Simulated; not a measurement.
# One crystal, many levels of theory: BeS (honeycomb bilayer)

What gap does each level of theory give for BeS (honeycomb bilayer), and in what time?

Calculated with an electronic-structure code; density functionals, hybrids and G0W0, plane waves, PAW.

## Step 1: Starting point

The cell holds 4 atoms: 2 Be and 2 S. Cell: a = 3.425 Å, b = 3.425 Å, c = 30.200 Å, α = 90.0°, β = 90.0°, γ = 120.0°. Regions: layer 1 (BeS-hc), 2 atoms (1 Be and 1 S); layer 2 (BeS-hc), 2 atoms (1 Be and 1 S). Vacuum lies along c.

The structure was relaxed with PBEsol-D3(BJ). The runs that relaxed it are not among those shown. The default PAW set here is soft_2. Its files were made with PBE. The Coulomb interaction is cut off across the vacuum.

## Step 2: PBEsol on the 6×6×1 mesh

Levels along a band path and on the mesh show where this functional puts the band edges.

This step: DFT, PBEsol, plane waves, PAW.

File input.yaml:

```yaml
crystal:
  lattice:
    - [3.4246351979, 0.0, 0.0]
    - [-1.712317599, 2.9658210801, 0.0]
    - [0.0, 0.0, 30.2]
  atoms:
    - { symbol: Be, position: [0.3333333333, 0.6666666667, 0.4425510562] }
    - { symbol: S, position: [0.6666666667, 0.3333333333, 0.4420772014] }
    - { symbol: Be, position: [0.3333333333, 0.6666666667, 0.5574489438] }
    - { symbol: S, position: [0.0, 0.0, 0.5579227986] }
  periodic: [true, true, false]
kpoints:
  mp_grid: { grid: [6, 6, 1] }
  band_path:
    path:
      - [0, 0, 0]
      - [0.5, 0, 0]
      - [0.3333333333333, 0.3333333333333, 0]
      - [0, 0, 0]
    npoints: 10
hamiltonian:
  xc: pbesol
scf:
  occupations: { method: fermi_dirac, width: 0.02 }
  n_extra_bands: 5
output:
  eigenvalues: true
  write_density: true
  write_potential: true
  elf: true
  volumetric_format: npy
```

Run with:

```sh
dft run input.yaml --threads 4 --pin off --max-ram 17510MiB --backend cpu --events-out ev --progress --plain --runs-dir out
```

Numbers of over 12 decimals in the logs are rounded to 6 here.

The program printed:

```text
scf.n_extra_bands = 5 over 8 filled bands (N_el = 16.0): the run solves 13 bands
Engine: dft, aarch64-unknown-linux-gnu
Pseudopotentials: kind: paw
Pseudopotential: Be, paw, valence charge 2, recommended cutoff 420 eV (normal), Be.paw
Pseudopotential: S, paw, valence charge 6, recommended cutoff 420 eV (normal), S.paw
Functional definition: PBEsol
  exchange = pbesol_x
  correlation = pbesol_c
Crystal: 4 atoms, lattice volume = 306.737 Å³
Basis set: ecut = 420 eV, 6005 PW (Γ)
Bands: 13, of which v1, the nominal top of the filled ones, is band 8 counted from 1 (7 counted from 0)
Symmetry: 12 space group operations
Space group: P-3m1 (ITA 164), of the structure as read, at distance tolerance 6.7e-5 Å
k-points: 7 of 36
Non-local potential: Be, projectors of the file, l = 0: 2, l = 1: 2, l = 2: 1
Non-local potential: S, projectors of the file, l = 0: 2, l = 1: 2, l = 2: 2
PAW form: soft (Blöchl's): semilocal exchange-correlation on the pseudo side does not see the compensation charge
PAW frozen core: Be, regenerated for the run's functional, and the local potential with it (the file was generated under x = pbe(κ = 0.804, μ = 0.219515), c = pbe(β = 0.066725))
PAW frozen core: S, regenerated for the run's functional, and the local potential with it (the file was generated under x = pbe(κ = 0.804, μ = 0.219515), c = pbe(β = 0.066725))
PAW one-centre angular grid: Be, 110 points (default); XC on 64 Gauss nodes
PAW one-centre angular grid: S, 110 points (default); XC on 64 Gauss nodes
Initial density: superposition of atomic densities (neutral atoms: chi_scale 0, normalization atom), corrected by the library's trained network
Initial wavefunctions: pseudopotential atomic-orbital guess
Functional: x = pbesol(κ = 0.804, μ = 0.123457), c = pbesol(β = 0.046)
SCF iter   1: F=—  HF=-1953.759283 eV  |F-HF|=—  |Δ(HF+E_count)|=         —  Δρ=2.02e-3  dr2=3.48e-2  ethr=1.77e-3  ⟨swp⟩=15.3  Hψ=1047  notcnv=0
preconditioner: auto → none  [insulator: Δε(μ)=3.618 eV  Ē_g=10.676 eV  σ=0.020 eV  W_gap=1.00  n_scr=16 (ndim 8)  ℏωp=8.5 eV  f_vac=0.737  D(μ)=0.00/eV (n_scr^D=0)  ε∞_Penn≈1.6]
SCF iter   2: F=—  HF=-1953.750760 eV  |F-HF|=—  |Δ(HF+E_count)|=   8.52e-3  Δρ=8.17e-4  dr2=5.89e-3  ethr=2.18e-4  ⟨swp⟩=3.7  Hψ=267  notcnv=0  defer=7
SCF iter   3: F=—  HF=-1953.750080 eV  |F-HF|=—  |Δ(HF+E_count)|=   6.80e-4  Δρ=4.19e-4  dr2=1.96e-3  ethr=3.68e-5  ⟨swp⟩=3.0  Hψ=196  notcnv=0  defer=7
SCF iter   4: F=—  HF=-1953.749785 eV  |F-HF|=—  |Δ(HF+E_count)|=   2.95e-4  Δρ=1.71e-4  dr2=1.22e-4  ethr=1.23e-5  ⟨swp⟩=2.9  Hψ=166  notcnv=0  defer=7
SCF iter   5: F=—  HF=-1953.749888 eV  |F-HF|=—  |Δ(HF+E_count)|=   1.03e-4  Δρ=3.44e-5  dr2=3.32e-6  ethr=7.60e-7  ⟨swp⟩=3.0  Hψ=164  notcnv=0  defer=7
SCF iter   6: F=—  HF=-1953.749904 eV  |F-HF|=—  |Δ(HF+E_count)|=   1.53e-5  Δρ=6.27e-6  dr2=1.01e-7  ethr=2.08e-8  ⟨swp⟩=2.7  Hψ=179  notcnv=0  defer=7
SCF iter   7: F=-1953.749904 eV  HF=-1953.749904 eV  |F-HF|=1.20e-9  |Δ(HF+E_count)|=   2.40e-7  Δρ=7.04e-7  dr2=2.49e-9  ethr=6.25e-10  ⟨swp⟩=13.4  Hψ=578  notcnv=0
SCF 1 converged in 7 iterations: F = -1953.749904 eV  dr2 = 2.49e-9
[...]
NSCF: frozen V_eff on 31 k-points
WARN: The output density's exchange-correlation potential varies sharply where the density is thin. Do not read a vacuum level from v_tot or v_xc, or from such a field of the output density. On a cell that repeats whose density bears no net charge and no dipole along the vacuum's axis use v_es (v_loc + v_h of the components); under efield.dipole_correction with no amplitude use v_es + v_field, which holds any externa [...]
SCF converged after 7 iterations
Free energy (F): -1953.749904 eV
Harris-Foulkes:  -1953.749904 eV  (|F-HF|=1.20e-9)
Internal energy: -1953.749904 eV  (E = F + TS)
E sigma→0 (E₀):  -1953.749904 eV
Fermi energy:    -4.688340 eV
--- Per-component energies (eV) ---
  E_band       = -175.420511
  E_kinetic    = 254.587730
  E_local      = -12760.814572  (includes V_loc(G=0)·N_el)
  E_nonlocal   = 66.555484
  E_hartree    = 6246.184054
  E_xc         = -230.618635
  E_vxc        = -215.150766  (∫ρ·V_xc dr)
  E_paw        = -1283.182732  (= ΣΔE_a)
  E_vpaw       = -12.963992  (= ΣTr[D̂ρ^β])
  E_aug_tail   = 0.000002  (compensation charges beyond the density's cutoff)
  E_ewald      = 5753.395805
  E_core_change = 0.142961  (= ΣΔE_core)
  E_smearing   = -0.000000  (= −TS)
  E_closure    = 0.000000  (closes the sum)
  Σ components = -1953.749904   (vs F -1953.749904, Δ=0.00e0)
--- Band table (eV; the first three rows and the last of 7) ---
  k-point 0: bands = [... 4 lower, -7.0268, -7.0268, -7.0254, -7.0254, -1.5295 (-1.5295°), -0.6110 (-0.6131°), 0.0382, 0.0382, ... 1 higher]
  k-point 1: bands = [... 4 lower, -8.2237, -7.6402, -7.5336, -7.4437, -1.0291 (-1.0291°), -0.5436 (-0.5436°), -0.1572 (-0.1586°), -0.0097, ... 1 higher]
  k-point 2: bands = [... 4 lower, -8.2588, -8.1337, -7.9603, -6.9678, -1.6117, -1.1072, -0.7558, -0.2946, ... 1 higher]
  k-point 6: bands = [... 4 lower, -10.4028, -10.0892, -6.5369, -6.5369, -2.8555, -1.0664, 1.4772, 1.4772, ... 1 higher]
  ° read free of the cell's end (the report's vacuum.weakly_bound_levels)
```

Wall time 1.7 s (4 threads of Arm Neoverse V1, shared host); peak memory 0.48 GiB.

In the SCF lines HF is the Harris–Foulkes energy and dr2 the Hartree energy of the density residual, in eV; the loop may stop once dr2 is under the threshold and the program's other checks hold. Hψ counts applications of the Hamiltonian.

This step gave:

| Quantity | Value |
| --- | --- |
| filled bands | 8 |
| gap | 3.624 eV |
| valence top at | k = (0.300, 0.300, 0.000) |
| conduction bottom at | K |
| least direct gap | 3.668 eV |
| cell height | 30.20 Å |
| thickness between outer atoms | 3.499 Å |
| ionisation potential (top face) | 6.480 eV |
| electron affinity (top face) | 2.856 eV |

Over mesh and path the gap is 3.624 eV, from k = (0.300, 0.300, 0.000) to k = (0.333, 0.333, 0.000). The least direct gap found is 3.668 eV, at k = (0.350, 0.300, 0.000). On the 6×6×1 mesh alone the same run gives 3.681 eV, so that mesh misses an edge of PBEsol: 3.681 − 3.624 = +0.057 eV. The program's warnings for this run: xc potential rough in thin density.

## Step 3: PBEsol+SOC on the 6×6×1 mesh

This run has two-component orbitals with spin-orbit coupling.

This step: DFT, PBEsol with spin-orbit coupling, plane waves, PAW.

input.yaml, the sections that differ from step 2:

```yaml
kpoints:
  mp_grid: { grid: [6, 6, 1] }
  band_path:
    path:
      - [0.0, 0.0, 0.0]
      - [0.5, 0.0, 0.0]
      - [0.3333333333, 0.3333333333, 0.0]
      - [0.3, 0.3, 0.0]
      - [0.35, 0.3, 0.0]
    npoints: 1
scf:
  occupations: { method: fixed }
  n_extra_bands: 10
magnetization:
  noncollinear: true
  spin_orbit: true
# crystal, hamiltonian, output: as in step 2
```

The program printed:

```text
[...]
non-collinear run that drives no moment, with spin-orbit: no starting moment large enough to seed its density (crystal.atoms[].spin), no starting occupations that ask for one, no magnetisation constraint and no magnetic field, so the semilocal B_xc is pinned to zero
Crystal: 4 atoms, lattice volume = 306.737 Å³
Basis set: ecut = 420 eV, 6005 PW (Γ)
Bands: 26, of which v1, the nominal top of the filled ones, is band 16 counted from 1 (15 counted from 0)
Symmetry: 12 space group operations + 12 with time reversal
[...]
k-points: 7 of 36
Projection manifold: j_resolved (fully-relativistic pseudo-atomic orbitals)
[...]
SCF iter   1: F=—  HF=-1954.397765 eV  |F-HF|=—  |Δ(HF+E_count)|=         —  Δρ=2.25e-2  dr2=1.91e0  dr2_m=0.00e0 (ungated)  ethr=3.10e-3  |M|=0.00e0 ∫|m|=0.00e0 μB  |m|>n=0.0e0 m-floor=0.0e0 τ_xc=0.0e0  β_m=0.30  ⟨swp⟩=10.4  Hψ=625  notcnv=0  defer=38
[...]
site 1: m = (+0.0000, +0.0000, +0.0000) μB, |m| = 0.0000 μB  (R = 0.82 Å)
  site 2: m = (+0.0000, +0.0000, +0.0000) μB, |m| = 0.0000 μB  (R = 0.82 Å)
  site 3: m = (+0.0000, +0.0000, +0.0000) μB, |m| = 0.0000 μB  (R = 0.82 Å)
Free energy (F): -1953.760997 eV
[...]
Internal energy: -1953.760997 eV  (E = F + TS)
E sigma→0 (E₀):  -1953.760997 eV
Fermi energy:    -6.536783 eV
[...]
--- Band table (eV; the first three rows and the last of 7) ---
  k-point 0: bands = [... 12 lower, -6.9984, -6.9984, -6.9972, -6.9972, -1.5295 (-1.5295°), -1.5295 (-1.5295°), -0.6108 (-0.6130°), -0.6108 (-0.6130°), ... 6 higher]
  k-point 1: bands = [... 12 lower, -7.5311, -7.5311, -7.4416, -7.4416, -1.0291 (-1.0292°), -1.0291 (-1.0292°), -0.5437 (-0.5437°), -0.5437 (-0.5437°), ... 6 higher]
  k-point 2: bands = [... 12 lower, -7.9585, -7.9585, -6.9674, -6.9674, -1.6118, -1.6118, -1.1074, -1.1074, ... 6 higher]
  k-point 6: bands = [... 12 lower, -6.5371, -6.5371, -6.5368, -6.5368, -2.8557, -2.8557, -1.0666, -1.0666, ... 6 higher]
  ° read free of the cell's end (the report's vacuum.weakly_bound_levels)
[key lines of the parts left out:]
SCF converged after 8 iterations
Magnetization: |M| = 0.0000 μB,  M = (+0.0000, +0.0000, +0.0000) μB
```

It took 9 s on 4 threads; peak memory 1 GiB.

Numbers from this step:

```
gap                             : 3.624 eV
valence top at                  : k = (0.300, 0.300, 0.000)
conduction bottom at            : K
least direct gap                : 3.668 eV
cell height                     : 30.20 Å
thickness between outer atoms   : 3.499 Å
ionisation potential (top face) : 6.480 eV
electron affinity (top face)    : 2.856 eV
```

Over mesh and listed points the gap is 3.624 eV, from k = (0.300, 0.300, 0.000) to k = (0.333, 0.333, 0.000). The least direct gap found is 3.668 eV, at k = (0.350, 0.300, 0.000). On the 6×6×1 mesh alone the same run gives 3.681 eV, so that mesh misses an edge of PBEsol+SOC: 3.681 − 3.624 = +0.057 eV. PBEsol+SOC against PBEsol: 3.624 − 3.624 = +0.000 eV, with the same mesh, set of files (read in its fully relativistic form for the spin-orbit run) and cutoff, and both edges at the same k points. The spin-orbit run sees mesh and listed points alone, so its gap is an upper bound: the coupling can move an edge off these points, and the change over the zone, its sign included where it is small, is not known. The program's warnings for this run: xc potential rough in thin density.

## Step 4: HSE06 on the 6×6×1 mesh

HSE06 mixes in a quarter of exact exchange at short range.

This step: DFT, HSE06, plane waves, PAW.

Edit input.yaml of step 3 so:

```diff
@@ -22,14 +22,7 @@
 hamiltonian:
-  xc: pbesol
+  xc: hse06
 scf:
   occupations: { method: fixed }
-  n_extra_bands: 10
-magnetization:
-  noncollinear: true
-  spin_orbit: true
+  n_extra_bands: 5
 output:
   eigenvalues: true
-  write_density: true
-  write_potential: true
-  elf: true
-  volumetric_format: npy
```

The program printed:

```text
[...]
davidson cushion auto → on  (no smearing: the cushion is to keep the highest requested band from converging to the state above it; pin scf.eigensolver.cushion to override)
Crystal: 4 atoms, lattice volume = 306.737 Å³
Basis set: ecut = 420 eV, 6005 PW (Γ)
Bands: 13, of which v1, the nominal top of the filled ones, is band 8 counted from 1 (7 counted from 0)
[... 1 set-up line as in the run before ...]
[...]
k-points: 7 of 36
[...]
k-point 0: bands = [... 4 lower, -7.7277, -7.7277, -7.7250, -7.7250, -1.1610, -0.4642, 0.2332, 0.5631, ... 1 higher]
  k-point 1: bands = [... 4 lower, -9.0056, -8.3784, -8.2635, -8.1687, -0.6169, -0.0944, 0.2151, 0.4329, ... 1 higher]
  k-point 2: bands = [... 4 lower, -9.0498, -8.9161, -8.6831, -7.6515, -1.0423, -0.5034, -0.1196, 0.2835, ... 1 higher]
  k-point 6: bands = [... 4 lower, -11.4060, -11.1070, -7.1991, -7.1991, -2.3150, -0.4321, 2.0516, 2.0516, ... 1 higher]
  the weakly bound empty levels are not read free of the cell's end (exact_exchange)
[key lines of the parts left out:]
Free energy (F): -1994.609332 eV
Fermi energy:    -7.199060 eV
```

Wall time 50 s (4 threads); peak memory 1.4 GiB; 3.2 min of CPU time.

Numbers from this step:

```yaml
gap: 4.824 eV
valence_top_at: k = (0.300, 0.300, 0.000)
conduction_bottom_at: K
least_direct_gap: 4.866 eV
ionisation_potential_top_face: 7.139 eV
electron_affinity_top_face: 2.315 eV
exact_exchange_fraction: 0.25
```

Over mesh and listed points the gap is 4.824 eV, from k = (0.300, 0.300, 0.000) to k = (0.333, 0.333, 0.000). The least direct gap found is 4.866 eV, at k = (0.350, 0.300, 0.000). On the 6×6×1 mesh alone the same run gives 4.884 eV, so that mesh misses an edge of HSE06: 4.884 − 4.824 = +0.060 eV. HSE06 against PBEsol: 4.824 − 3.624 = +1.200 eV, with the same mesh, files and cutoff, and both edges at the same k points.

## Step 5: G0W0@PBEsol, 6×6×1 mesh, 452 empty bands, screening to 75 eV

G0W0 replaces the xc potential by a self-energy built once from the orbitals of the start. Levels are corrected in the window of bands that the input names, at points of the mesh.

This step: G0W0 on PBEsol, plane waves, PAW.

Edit input.yaml of step 4 so:

```diff
@@ -13,16 +13,12 @@
   mp_grid: { grid: [6, 6, 1] }
-  band_path:
-    path:
-      - [0.0, 0.0, 0.0]
-      - [0.5, 0.0, 0.0]
-      - [0.3333333333, 0.3333333333, 0.0]
-      - [0.3, 0.3, 0.0]
-      - [0.35, 0.3, 0.0]
-    npoints: 1
 hamiltonian:
-  xc: hse06
+  xc: pbesol
 scf:
   occupations: { method: fixed }
-  n_extra_bands: 5
-output:
-  eigenvalues: true
+  convergence: { dr2_threshold: 1.0e-10 }
+gw:
+  n_empty_bands: 452
+  ecut_chi: 75.0
+  qp_bands: [v2, c2]
+  qp_kpoints: band_edges
+  screening: { model: contour_deformation }
```

The program printed:

```text
[...]
Crystal: 4 atoms, lattice volume = 306.737 Å³
Basis set: ecut = 420 eV, 6005 PW (Γ)
Bands: 12, of which v1, the nominal top of the filled ones, is band 8 counted from 1 (7 counted from 0)
[... 1 set-up line as in the run before ...]
[...]
k-points: 7 of 36
[...]
1    10     -0.5435    -5.5789    -3.5184   -10.2843  0.8105     0.6651     0.6434  root
[...]
6     7     -6.5368   -17.3564     1.9572   -14.1964  0.7694    -7.7655    -7.7397  root
     6     8     -6.5368   -17.3564     1.9572   -14.1964  0.7694    -7.7655    -7.7397  root
     6     9     -2.8555    -4.2114    -3.4389    -8.5723  0.8057    -1.9217    -1.9335  root
     6    10     -1.0663    -4.0789    -3.8917    -9.0150  0.7903    -0.0004    -0.0220  root
[key lines of the parts left out:]
SCF converged after 9 iterations
Free energy (F): -1953.749904 eV
Fermi energy:    -6.536840 eV
```

Run time: 94 s. Hardware: 4 threads; peak memory 2.5 GiB.

This step gave:

```
bands summed                                    : 460
plane waves in the screening matrix             : 481
G0W0 gap over the corrected points              : 5.806 eV
k of the valence top                            : 0.3333, 0.3333, 0
k of the conduction bottom                      : 0.3333, 0.3333, 0
starting gap on the mesh                        : 3.681 eV
Z at the valence top                            : 0.7694
Z at the conduction bottom                      : 0.8057
least direct G0W0 gap over the corrected points : 5.806 eV
```

Over 6 of 7 irreducible mesh points the G0W0 gap is 5.806 eV, direct, at k = (0.333, 0.333, 0.000). The PBEsol gap of this run on the mesh is 3.681 eV. The two states that bound the G0W0 gap lie that far apart at the start, so the correction of the gap is 5.806 − 3.681 = +2.125 eV.

## Step 6: Gap and time by level

Each gap is the least one over the points named; times are wall times on shared hosts, not benchmarks. A G0W0 time includes the run's own self-consistent start. Runs with listed points see these and the mesh alone, so an edge that moves elsewhere is missed. Rows marked * are further runs, not shown as steps, whose inputs differ from the G0W0 step on the same start in the columns given; solver thresholds can differ too.

| level | mesh | files, cutoff | bands summed, screening | points | gap (eV) | valence top | conduction bottom | least direct gap (eV) | time |
| --- | --- | --- | --- | --- | --- | --- | --- | --- | --- |
| PBEsol | 6×6×1 | soft_2 PAW, 420 eV | - | mesh and path | 3.624 | (0.300, 0.300, 0.000) | (0.333, 0.333, 0.000) | 3.668 | 1.7 s |
| PBEsol+SOC | 6×6×1 | soft_2 PAW, 420 eV | - | mesh and listed points | 3.624 | (0.300, 0.300, 0.000) | (0.333, 0.333, 0.000) | 3.668 | 9 s |
| HSE06 | 6×6×1 | soft_2 PAW, 420 eV | - | mesh and listed points | 4.824 | (0.300, 0.300, 0.000) | (0.333, 0.333, 0.000) | 4.866 | 50 s |
| G0W0@PBEsol* | 6×6×1 | soft_2 PAW, 420 eV | 190, 41 eV | 6 of 7 irreducible mesh points | 5.705 | (0.333, 0.333, 0.000) | (0.333, 0.333, 0.000) | 5.705 | 22 s |
| G0W0@PBEsol | 6×6×1 | soft_2 PAW, 420 eV | 460, 75 eV | 6 of 7 irreducible mesh points | 5.806 | (0.333, 0.333, 0.000) | (0.333, 0.333, 0.000) | 5.806 | 94 s |

## Step 7: Summary of results

```yaml
pbesol_over_mesh_and_path: 3.624 eV
pbesol_soc_over_mesh_and_listed_points: 3.624 eV
hse06_over_mesh_and_listed_points: 4.824 eV
g0w0_pbesol_460_bands_6x6x1_over_6_of_7_irreducible_mesh_points: 5.806 eV
known_limits: finite bands, screening cutoff and k mesh; no spin-orbit coupling in G0W0
```

What this shows: The rows run from 3.624 eV (PBEsol+SOC) to 5.806 eV (G0W0@PBEsol (460 bands, 6×6×1)). They differ in bands and screening cutoff of G0W0 and the points over which the gap was sought as well as in level, so only pairs that share these are like for like. PBEsol+SOC against PBEsol: 3.624 − 3.624 = +0.000 eV, with the same mesh, set of files (read in its fully relativistic form for the spin-orbit run) and cutoff, and both edges at the same k points. The spin-orbit run sees mesh and listed points alone, so its gap is an upper bound: the coupling can move an edge off these points, and the change over the zone, its sign included where it is small, is not known. HSE06 against PBEsol: 4.824 − 3.624 = +1.200 eV, with the same mesh, files and cutoff, and both edges at the same k points. G0W0@PBEsol (460 bands, 6×6×1) moves the gap of its own start on the mesh by 5.806 − 3.681 = +2.125 eV, between the same two levels. Over mesh and path, PBEsol puts the valence top at k = (0.300, 0.300, 0.000), where no G0W0 correction was computed. The G0W0 gap over the whole zone is therefore not known from this run; at its settings it can only be equal to or under the 5.806 eV found, and no correction is carried over from another point. For the start itself the gap is 3.624 eV over mesh and path and 3.681 eV on the mesh of the G0W0 run. What spin-orbit coupling does to the G0W0 levels was not computed, so no sum with the G0W0 gap is formed. For G0W0@PBEsol: from 190 bands and 41 eV to 460 bands and 75 eV the gap moves by 5.806 − 5.705 = +0.101 eV; bands and screening cutoff rise together, so their parts are not told apart. Two runs can't test a law of convergence, so the limit is not known. The G0W0 runs are scalar-relativistic. No pair of G0W0 runs that differ in the mesh alone is shown (6×6×1 is a supercell whose nearest images lie 21 Å apart), so the error from the mesh is not known here. G0W0 is shown with one set of atomic data (soft_2 PAW), so the error from the files is not known here.

[Paths, hosts, dates, memory and timing lines, banners, echoed tables and standing remarks are left out of the program output.]

[Logs are printed without paths, hosts, clocks, repeated set-up lines and the standing remarks that a program may print on its own settings, such as how far it seeks lower states.]

[Runs of the session that timed out or met a known fault of the program may be left out.]

[Cells called generated may have been cut or substituted from an entry of the Crystallography Open Database or the Materials Project.]

[Hosts, paths, dates, database ids (printed as entryN), source tags and the programs' standing remarks are cut or masked in the printed files.]
